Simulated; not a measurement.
# Te on Sr(100): change of the work function

How does Te on the hollow site change the work function of Sr(100) as the layer fills?

Method: plane-wave DFT, PBE, built-in PAW, in the first sound run; inputs show where later runs differ.

## 1. Set-up

The cell holds 4 atoms: 4 Sr. Cell: a = 4.299 Å, b = 4.299 Å, c = 27.120 Å, α = 90.0°, β = 90.0°, γ = 90.0°. Vacuum lies along c.

## 2. The clean slab

The bare slab comes first, as the zero from which every change is counted. The two lowest layers are held at bulk places and the upper ones relax. The dipole correction removes the false field that a one-sided slab makes across the periodic vacuum, so each face gets a flat vacuum level of its own.

File input.yaml:

```yaml
crystal:
  lattice:
    - [4.2992092296, 0.0, 0.0]
    - [0.0, 4.2992092296, 0.0]
    - [0.0, 0.0, 27.12]
  atoms:
    - { symbol: Sr, position: [0.5, 0.5, 0.3318584071] }
    - { symbol: Sr, position: [0.0, 0.0, 0.4439528024] }
    - { symbol: Sr, position: [0.5, 0.5, 0.5560471976] }
    - { symbol: Sr, position: [0.0, 0.0, 0.6681415929] }
kpoints:
  mp_grid: { grid: [7, 7, 1] }
hamiltonian:
  xc: pbe
scf:
  occupations: { method: fermi_dirac, width: 0.1 }
  convergence: { dr2_threshold: 1.0e-08 }
efield:
  axis: 3
  dipole_correction: true
  ramp_position: 0.97
  ramp_width: 0.06
relax:
  f_tol: 0.02
  max_steps: 60
  constraints: [{ sites: [0, 1] }]
output:
  write_potential: true
  write_density: true
  volumetric_format: npy
```

Run with:

```console
$ dft run input.yaml --threads 4 --pin off --max-ram 12288MiB --backend cpu --events-out ev --progress --plain --runs-dir out
```

Numbers of over 12 decimals in the logs are rounded to 6 here.

Log:

```text
Engine: dft, aarch64-unknown-linux-gnu
Pseudopotentials: kind: paw
Pseudopotential: Sr, paw, valence charge 10, recommended cutoff 420 eV (normal), Sr.paw
Functional definition: PBE
  parameter kappa = 0.804
  parameter beta = 0.066725
  exchange = pbe_x(kappa = kappa, mu = beta*pi^2/3)
  correlation = pbe_c(beta = beta)
Crystal: 4 atoms, lattice volume = 501.264 Å³
Basis set: ecut = 420 eV, 9763 PW (Γ), exchange–correlation on 60×60×384 points (8 copies of the dense FFT grid, shifted against one another)
Bands: 24, of which v1, the nominal top of the filled ones, is band 20 counted from 1 (19 counted from 0)
Symmetry: 8 space group operations
k-points: 10 of 49
Non-local potential: Sr, projectors of the file, l = 0: 3, l = 1: 2, l = 2: 2
PAW form: soft (Blöchl's): semilocal exchange-correlation on the pseudo side does not see the compensation charge
PAW one-centre angular grid: Sr, 110 points (default); XC on 64 Gauss nodes
Initial density: superposition of atomic densities (neutral atoms: chi_scale 0, normalization atom), corrected by the library's trained network
Initial wavefunctions: pseudopotential atomic-orbital guess
Functional: x = pbe(κ = 0.804, μ = 0.219515), c = pbe(β = 0.066725)
SCF iter   1: F=—  HF=-14176.234836 eV  |F-HF|=—  |Δ(HF+E_count)|=         —  Δρ=2.56e-3  dr2=1.24e0  ethr=1.77e-3  p=0.000 e·Å  D=3.62e-14 V/Å  ΔV_dip=-0.00 eV  dr2_dipole=5.97e-11  V_vac-E_F(+/−)=2.34/2.34 eV  ⟨swp⟩=14.4  Hψ=3684  notcnv=0
efield: sawtooth ramp at fractional position 0.9700 (set: `efield.ramp_position`, or a place that a band, a saddle search or an elastic batch's reference lends), width 0.0600; the density the first Hamiltonian is built on has a dipole p = 0.000 e·Å; the dipole correction subtracts the counter field D = 3.62e-14 V/Å, which shifts the + side's vacuum level by -0.00 eV against the − side's; the planar-averaged density in the ramp window peaks in size at 9.4e-7 e/Å³
automatic band count: the SCF goes on with 28 bands, as 24 were too few: the levels above may hold too much charge
preconditioner: auto → LDOS  [metal: Δε(μ)=0.047 eV  Ē_g=2.119 eV  σ=0.100 eV  W_gap=0.12  n_scr=50 (ndim 8)  ℏωp=4.7 eV  f_vac=0.474  D(μ)=5.53/eV (n_scr^D=12)  β→1.0]
SCF iter   2: F=—  HF=-14176.170580 eV  |F-HF|=—  |Δ(HF+E_count)|=   6.43e-2  Δρ=9.46e-4  dr2=1.38e-2  ethr=1.77e-3  p=-0.000 e·Å  D=-1.01e-4 V/Å  ΔV_dip=0.00 eV  dr2_dipole=3.47e-5  V_vac-E_F(+/−)=2.60/2.60 eV  ⟨swp⟩=3.1  Hψ=410  notcnv=0
SCF iter   3: F=—  HF=-14176.172231 eV  |F-HF|=—  |Δ(HF+E_count)|=   1.65e-3  Δρ=4.96e-4  dr2=6.15e-3  ethr=3.46e-5  p=-0.000 e·Å  D=-4.36e-5 V/Å  ΔV_dip=0.00 eV  dr2_dipole=1.87e-5  V_vac-E_F(+/−)=2.57/2.57 eV  ⟨swp⟩=2.0  Hψ=470  notcnv=0
SCF iter   4: F=—  HF=-14176.171891 eV  |F-HF|=—  |Δ(HF+E_count)|=   3.40e-4  Δρ=1.18e-4  dr2=1.08e-3  ethr=1.54e-5  p=0.000 e·Å  D=2.28e-5 V/Å  ΔV_dip=-0.00 eV  dr2_dipole=4.82e-6  V_vac-E_F(+/−)=2.56/2.56 eV  ⟨swp⟩=1.0  Hψ=280  notcnv=0
SCF iter   5: F=—  HF=-14176.171901 eV  |F-HF|=—  |Δ(HF+E_count)|=   9.83e-6  Δρ=3.76e-5  dr2=3.90e-5  ethr=2.70e-6  p=0.000 e·Å  D=3.08e-5 V/Å  ΔV_dip=-0.00 eV  dr2_dipole=1.63e-7  V_vac-E_F(+/−)=2.56/2.56 eV  ⟨swp⟩=1.3  Hψ=285  notcnv=0
SCF iter   6: F=—  HF=-14176.171868 eV  |F-HF|=—  |Δ(HF+E_count)|=   3.29e-5  Δρ=1.84e-5  dr2=3.59e-6  ethr=9.75e-8  p=0.000 e·Å  D=1.30e-5 V/Å  ΔV_dip=-0.00 eV  dr2_dipole=1.91e-8  V_vac-E_F(+/−)=2.56/2.56 eV  ⟨swp⟩=2.3  Hψ=440  notcnv=0
SCF iter   7: F=—  HF=-14176.171932 eV  |F-HF|=—  |Δ(HF+E_count)|=   6.40e-5  Δρ=5.24e-6  dr2=4.68e-7  ethr=8.98e-9  p=0.000 e·Å  D=7.41e-6 V/Å  ΔV_dip=-0.00 eV  dr2_dipole=1.04e-8  V_vac-E_F(+/−)=2.56/2.56 eV  ⟨swp⟩=2.2  Hψ=427  notcnv=0
SCF iter   8: F=—  HF=-14176.171932 eV  |F-HF|=—  |Δ(HF+E_count)|=   5.61e-8  Δρ=2.16e-6  dr2=5.95e-8  ethr=1.17e-9  p=0.000 e·Å  D=1.95e-6 V/Å  ΔV_dip=-0.00 eV  dr2_dipole=2.14e-9  V_vac-E_F(+/−)=2.56/2.56 eV  ⟨swp⟩=2.0  Hψ=446  notcnv=0
SCF iter   9: F=-14176.171932 eV  HF=-14176.171932 eV  |F-HF|=3.34e-9  |Δ(HF+E_count)|=   3.01e-9  Δρ=5.14e-7  dr2=5.56e-9  ethr=2.50e-11  p=0.000 e·Å  D=7.59e-7 V/Å  ΔV_dip=-0.00 eV  dr2_dipole=4.01e-10  V_vac-E_F(+/−)=2.56/2.56 eV  ⟨swp⟩=10.1  Hψ=2003  notcnv=0
SCF 1 converged in 9 iterations: F = -14176.171932 eV  dr2 = 5.56e-9
  greatest PAW one-centre occupation: 0.988 electrons in one spin orbital (limit 2), on the Sr atom at site 0 (counted from 0), in its partial waves of l = 0
relax step   1: F+E_penalty+E_count = -14176.17193184 eV  Δ(F+E_penalty+E_count) = +0.000e0 eV  max|allowed force component| = 7.501e-2 eV/Å  Δτ_max = 0.0000 Å  (9 SCF iters, accepted)
Bands: 28, of which v1, the nominal top of the filled ones, is band 20 counted from 1 (19 counted from 0)
Initial density: handed on by an earlier stage of this run
Initial wavefunctions: those handed on with the density
iter 1 solved again at ethr=1.41e-5 eV; its pass at ethr=3.10e-3 eV (dr2=5.64e-3 eV) is discarded
SCF iter   1: F=—  HF=-14176.174591 eV  |F-HF|=—  |Δ(HF+E_count)|=         —  Δρ=3.15e-4  dr2=5.28e-3  ethr=1.41e-5  p=0.000 e·Å  D=7.55e-7 V/Å  ΔV_dip=-0.00 eV  dr2_dipole=2.03e-4  V_vac-E_F(+/−)=2.57/2.57 eV  ⟨swp⟩=2.9  Hψ=1003  notcnv=0
efield: sawtooth ramp at fractional position 0.9700 (set: `efield.ramp_position`, or a place that a band, a saddle search or an elastic batch's reference lends), width 0.0600; the density the first Hamiltonian is built on has a dipole p = 0.000 e·Å; the dipole correction subtracts the counter field D = 7.55e-7 V/Å, which shifts the + side's vacuum level by -0.00 eV against the − side's; the planar-averaged density in the ramp window peaks in size at 6.6e-7 e/Å³
preconditioner: auto → LDOS  [metal: Δε(μ)=0.102 eV  Ē_g=2.163 eV  σ=0.100 eV  W_gap=0.25  n_scr=50 (ndim 8)  ℏωp=4.7 eV  f_vac=0.474  D(μ)=5.07/eV (n_scr^D=10)  β→1.0]
SCF iter   2: F=—  HF=-14176.174237 eV  |F-HF|=—  |Δ(HF+E_count)|=   3.54e-4  Δρ=1.06e-4  dr2=4.82e-4  ethr=1.32e-5  p=0.003 e·Å  D=1.17e-3 V/Å  ΔV_dip=-0.03 eV  dr2_dipole=1.77e-4  V_vac-E_F(+/−)=2.53/2.56 eV  ⟨swp⟩=1.3  Hψ=285  notcnv=0
SCF iter   3: F=—  HF=-14176.174209 eV  |F-HF|=—  |Δ(HF+E_count)|=   2.83e-5  Δρ=3.75e-5  dr2=3.01e-5  ethr=1.20e-6  p=0.001 e·Å  D=4.21e-4 V/Å  ΔV_dip=-0.01 eV  dr2_dipole=5.65e-7  V_vac-E_F(+/−)=2.55/2.56 eV  ⟨swp⟩=2.1  Hψ=380  notcnv=0
SCF iter   4: F=—  HF=-14176.174198 eV  |F-HF|=—  |Δ(HF+E_count)|=   1.06e-5  Δρ=1.97e-5  dr2=5.62e-6  ethr=7.51e-8  p=0.001 e·Å  D=2.53e-4 V/Å  ΔV_dip=-0.01 eV  dr2_dipole=6.47e-7  V_vac-E_F(+/−)=2.56/2.56 eV  ⟨swp⟩=2.0  Hψ=462  notcnv=0
SCF iter   5: F=—  HF=-14176.174253 eV  |F-HF|=—  |Δ(HF+E_count)|=   5.46e-5  Δρ=5.23e-6  dr2=1.06e-6  ethr=1.41e-8  p=0.001 e·Å  D=2.08e-4 V/Å  ΔV_dip=-0.01 eV  dr2_dipole=3.40e-7  V_vac-E_F(+/−)=2.56/2.56 eV  ⟨swp⟩=2.0  Hψ=344  notcnv=0
SCF iter   6: F=—  HF=-14176.174253 eV  |F-HF|=—  |Δ(HF+E_count)|=   9.47e-8  Δρ=1.92e-6  dr2=3.45e-8  ethr=2.64e-9  p=0.001 e·Å  D=1.86e-4 V/Å  ΔV_dip=-0.01 eV  dr2_dipole=5.50e-10  V_vac-E_F(+/−)=2.56/2.56 eV  ⟨swp⟩=1.9  Hψ=310  notcnv=0
SCF iter   7: F=-14176.174253 eV  HF=-14176.174253 eV  |F-HF|=6.60e-10  |Δ(HF+E_count)|=   9.52e-9  Δρ=5.35e-7  dr2=1.93e-9  ethr=2.50e-11  p=0.000 e·Å  D=1.80e-4 V/Å  ΔV_dip=-0.00 eV  dr2_dipole=1.42e-10  V_vac-E_F(+/−)=2.56/2.56 eV  ⟨swp⟩=10.8  Hψ=2051  notcnv=0
SCF 2 converged in 7 iterations: F = -14176.174253 eV  dr2 = 1.93e-9
  greatest PAW one-centre occupation: 0.988 electrons in one spin orbital (limit 2), on the Sr atom at site 3 (counted from 0), in its partial waves of l = 0
relax step   2: F+E_penalty+E_count = -14176.17425281 eV  Δ(F+E_penalty+E_count) = -2.321e-3 eV  max|allowed force component| = 4.859e-2 eV/Å  Δτ_max = 0.0451 Å  (7 SCF iters, accepted)
SCF iter   1: F=—  HF=-14176.176289 eV  |F-HF|=—  |Δ(HF+E_count)|=         —  Δρ=6.04e-4  dr2=2.48e-2  ethr=5.29e-4  p=0.000 e·Å  D=1.80e-4 V/Å  ΔV_dip=-0.00 eV  dr2_dipole=6.07e-3  V_vac-E_F(+/−)=2.57/2.57 eV  ⟨swp⟩=6.4  Hψ=850  notcnv=0
efield: sawtooth ramp at fractional position 0.9700 (set: `efield.ramp_position`, or a place that a band, a saddle search or an elastic batch's reference lends), width 0.0600; the density the first Hamiltonian is built on has a dipole p = 0.000 e·Å; the dipole correction subtracts the counter field D = 1.80e-4 V/Å, which shifts the + side's vacuum level by -0.00 eV against the − side's; the planar-averaged density in the ramp window peaks in size at 6.6e-7 e/Å³
preconditioner: auto → LDOS  [metal: Δε(μ)=0.101 eV  Ē_g=2.171 eV  σ=0.100 eV  W_gap=0.25  n_scr=50 (ndim 8)  ℏωp=4.7 eV  f_vac=0.478  D(μ)=5.12/eV (n_scr^D=10)  β→1.0]
SCF iter   2: F=—  HF=-14176.176054 eV  |F-HF|=—  |Δ(HF+E_count)|=   2.35e-4  Δρ=2.28e-4  dr2=8.82e-3  ethr=6.19e-5  p=0.007 e·Å  D=2.54e-3 V/Å  ΔV_dip=-0.07 eV  dr2_dipole=5.35e-3  V_vac-E_F(+/−)=2.50/2.57 eV  ⟨swp⟩=1.8  Hψ=377  notcnv=0
SCF iter   3: F=—  HF=-14176.175877 eV  |F-HF|=—  |Δ(HF+E_count)|=   1.77e-4  Δρ=8.94e-5  dr2=7.86e-4  ethr=2.20e-5  p=0.003 e·Å  D=1.11e-3 V/Å  ΔV_dip=-0.03 eV  dr2_dipole=3.17e-4  V_vac-E_F(+/−)=2.54/2.57 eV  ⟨swp⟩=1.0  Hψ=280  notcnv=0
SCF iter   4: F=—  HF=-14176.175900 eV  |F-HF|=—  |Δ(HF+E_count)|=   2.23e-5  Δρ=5.38e-5  dr2=1.99e-4  ethr=1.96e-6  p=0.002 e·Å  D=6.16e-4 V/Å  ΔV_dip=-0.02 eV  dr2_dipole=5.60e-5  V_vac-E_F(+/−)=2.55/2.57 eV  ⟨swp⟩=2.0  Hψ=300  notcnv=0
SCF iter   5: F=—  HF=-14176.175898 eV  |F-HF|=—  |Δ(HF+E_count)|=   1.41e-6  Δρ=1.94e-5  dr2=4.93e-5  ethr=4.96e-7  p=0.002 e·Å  D=5.60e-4 V/Å  ΔV_dip=-0.02 eV  dr2_dipole=2.02e-5  V_vac-E_F(+/−)=2.55/2.57 eV  ⟨swp⟩=1.0  Hψ=280  notcnv=0
SCF iter   6: F=—  HF=-14176.175834 eV  |F-HF|=—  |Δ(HF+E_count)|=   6.40e-5  Δρ=5.29e-6  dr2=1.24e-6  ethr=1.23e-7  p=0.001 e·Å  D=5.24e-4 V/Å  ΔV_dip=-0.01 eV  dr2_dipole=3.83e-7  V_vac-E_F(+/−)=2.55/2.57 eV  ⟨swp⟩=1.0  Hψ=280  notcnv=0
SCF iter   7: F=—  HF=-14176.175911 eV  |F-HF|=—  |Δ(HF+E_count)|=   7.65e-5  Δρ=2.08e-6  dr2=3.04e-8  ethr=3.10e-9  p=0.001 e·Å  D=5.13e-4 V/Å  ΔV_dip=-0.01 eV  dr2_dipole=2.98e-11  V_vac-E_F(+/−)=2.55/2.57 eV  ⟨swp⟩=2.4  Hψ=476  notcnv=0
SCF iter   8: F=-14176.175911 eV  HF=-14176.175911 eV  |F-HF|=6.57e-10  |Δ(HF+E_count)|=   6.65e-9  Δρ=4.31e-7  dr2=1.65e-9  ethr=2.50e-11  p=0.001 e·Å  D=5.09e-4 V/Å  ΔV_dip=-0.01 eV  dr2_dipole=3.96e-10  V_vac-E_F(+/−)=2.55/2.57 eV  ⟨swp⟩=10.3  Hψ=2035  notcnv=0
SCF 3 converged in 8 iterations: F = -14176.175911 eV  dr2 = 1.65e-9
relax step   3: F+E_penalty+E_count = -14176.17591081 eV  Δ(F+E_penalty+E_count) = -1.658e-3 eV  max|allowed force component| = 2.529e-3 eV/Å  Δτ_max = 0.0891 Å  (8 SCF iters, accepted)
NSCF: frozen V_eff on 10 k-points
the band table was solved once a step of the walk had ended and its energy, with any forces and stress, was formed, with the checks that follow a solve (1699 applications of the Hamiltonian). They found nothing against the state; the energy, forces and stress were not computed again (output.eigenvalues in the input reference)
WARN: The output density's exchange-correlation potential varies sharply where the density is thin. Do not read a vacuum level from v_tot or v_xc, or from such a field of the output density. On a cell that repeats whose density bears no net charge and no dipole along the vacuum's axis use v_es (v_loc + v_h of the components); under efield.dipole_correction with no amplitude use v_es + v_field, which holds any externa [...]
SCF converged after 8 iterations
Free energy (F): -14176.175911 eV
Harris-Foulkes:  -14176.175911 eV  (|F-HF|=6.57e-10)
Internal energy: -14176.006467 eV  (E = F + TS)
E sigma→0 (E₀):  -14176.091189 eV
Entropy (-TS):   -0.169443 eV (-42.361 meV/atom)
Fermi energy:    0.877926 eV
Dipole field:    D = 0.000492 V/Å  (p = 0.001364 e·Å, saw-weighted, corrected)
Work function:   Φ+ = 2.5535 eV   Φ− = 2.5668 eV
Levels:          The Fermi level and band energies are counted from a zero that moves with the ramp; work functions are not
--- Per-component energies (eV) ---
  E_band       = -719.343911
  E_kinetic    = 963.119243
  E_local      = -14517.152418  (includes V_loc(G=0)·N_el)
  E_nonlocal   = 811.705243
  E_hartree    = 6410.342937
  E_xc         = -683.293743
  E_vxc        = -634.820341  (∫ρ·V_xc dr)
  E_paw        = -10778.881279  (= ΣΔE_a)
  E_vpaw       = -162.882157  (= ΣTr[D̂ρ^β])
  E_aug_tail   = -0.000005  (compensation charges beyond the density's cutoff)
  E_efield     = 0.000000  (sawtooth field / dipole correction)
  E_vefield    = 0.000839  (∫n·V_field dr)
  E_ewald      = 3618.153553
  E_smearing   = -0.169443  (= −TS)
  E_closure    = 0.000000  (closes the sum)
  Σ components = -14176.175911   (vs F -14176.175911, Δ=0.00e0)
--- Forces (eV/Å), atoms counted from 1 ---
  atom   1  Sr     0.00000000     0.00000000     0.07586783
  atom   2  Sr     0.00000000     0.00000000    -0.07612016
  atom   3  Sr     0.00000000     0.00000000    -0.00227026
  atom   4  Sr    -0.00000000     0.00000000     0.00252915
  max |Σ_I F_I| component: 6.57e-6 eV/Å
--- Band table (eV; the first three rows and the last of 10) ---
  k-point 0: bands = [... 16 lower, -2.5198, -1.9522, -1.0394, -0.1133, 1.3219, 1.3460, 1.3865, 1.5905, ... 4 higher]
  k-point 1: bands = [... 16 lower, -2.3107, -1.7553, -0.8555, 0.0661, 1.3130, 1.4119, 1.4827, 1.5769, ... 4 higher]
  k-point 2: bands = [... 16 lower, -1.7206, -1.2143, -0.3814, 0.5068, 1.0167, 1.3097, 1.5244, 1.7080, ... 4 higher]
  k-point 9: bands = [... 16 lower, 0.2289, 0.5402, 0.6610, 0.9108, 1.2522, 1.3436, 1.4278, 1.4382, ... 4 higher]
--- Relaxed structure (3 steps of the walk, 3 accepted, 0 SCFs on fresh bases) ---
  F+E_penalty+E_count = -14176.17591081 eV   max|allowed force component| = 2.529e-3 eV/Å
  atoms:
    - { symbol: Sr, position: [0.5, 0.5, 0.331858] }
    - { symbol: Sr, position: [0.0, 0.0, 0.443953] }
    - { symbol: Sr, position: [0.5, 0.5, 0.554717] }
    - { symbol: Sr, position: [0, 0.0, 0.663192] }
```

Run time: 8.9 s. Hardware: 4 threads of Arm Neoverse V2, shared host; peak memory 0.69 GiB.

Relaxation path:

| step | energy less that of the first step (eV) | largest force component (eV/Å) |
| --- | --- | --- |
| 1 | 0.0000 | 0.0750 |
| 2 | -0.0023 | 0.0486 |
| 3 | -0.0040 | 0.0025 |

The run keeps the 8 symmetry operations that it works with, so distortions that break them were not tested.

The atoms that moved most (Å):

| atom | dx | dy | dz | length |
| --- | --- | --- | --- | --- |
| Sr4 | 0.000 | 0.000 | -0.134 | 0.134 |
| Sr3 | 0.000 | 0.000 | -0.036 | 0.036 |

This step gave:

| Item | Value |
| --- | --- |
| energy at zero smearing | -14176.0912 eV |
| work function, upper face | 2.553 eV |
| dipole along the normal | 0.001364 e·Å |

Running mean over 3.04 Å of the planar mean; the ramp of the sawtooth is left out. Table of electron's electrostatic potential energy less the Fermi level by z:

| z (Å) | electron's electrostatic potential energy less the Fermi level (eV) |
| --- | --- |
| 3.5 | 2.56 |
| 4.0 | 2.56 |
| 4.5 | 2.55 |
| 5.0 | 2.51 |
| 5.5 | 2.43 |
| 6.0 | 2.26 |
| 6.5 | 1.87 |
| 7.0 | 0.906 |
| 7.5 | -1.19 |
| 8.0 | -3.17 |
| 8.5 | -3.94 |
| 9.0 | -4.12 |
| 9.5 | -4.10 |
| 10.0 | -4.01 |
| 10.5 | -3.94 |
| 11.0 | -3.89 |
| 11.5 | -3.87 |
| 12.0 | -3.88 |
| 12.5 | -3.92 |
| 13.0 | -3.99 |
| 13.5 | -4.07 |
| 14.0 | -4.00 |
| 14.5 | -3.91 |
| 15.0 | -3.90 |
| 15.5 | -3.95 |
| 16.0 | -4.15 |
| 16.5 | -4.40 |
| 17.0 | -4.29 |
| 17.5 | -4.18 |
| 18.0 | -4.14 |
| 18.5 | -3.92 |
| 19.0 | -3.12 |
| 19.5 | -1.12 |
| 20.0 | 0.948 |
| 20.5 | 1.87 |
| 21.0 | 2.25 |
| 21.5 | 2.42 |
| 22.0 | 2.50 |
| 22.5 | 2.53 |
| 23.0 | 2.54 |
| 23.5 | 2.55 |
| 24.0 | 2.55 |

The relaxation took 3 steps and lowered the energy by 0.0040 eV; the largest force on the free atoms ends at 0.0025 eV/Å.

The work function of the upper face is 2.55 eV.

(Part 1 of 5 ends here.)

[Logs are printed without paths, hosts, clocks, repeated set-up lines and the standing remarks that a program may print on its own settings, such as how far it seeks lower states.]

[Hosts, paths, dates, database ids (printed as entryN), source tags and the programs' standing remarks are cut or masked in the printed files.]

[Maps of the electrostatic potential energy from the program leave out the sawtooth potential of an applied field or a dipole correction, so their vacuum need not be flat; planar profiles and work functions include it.]
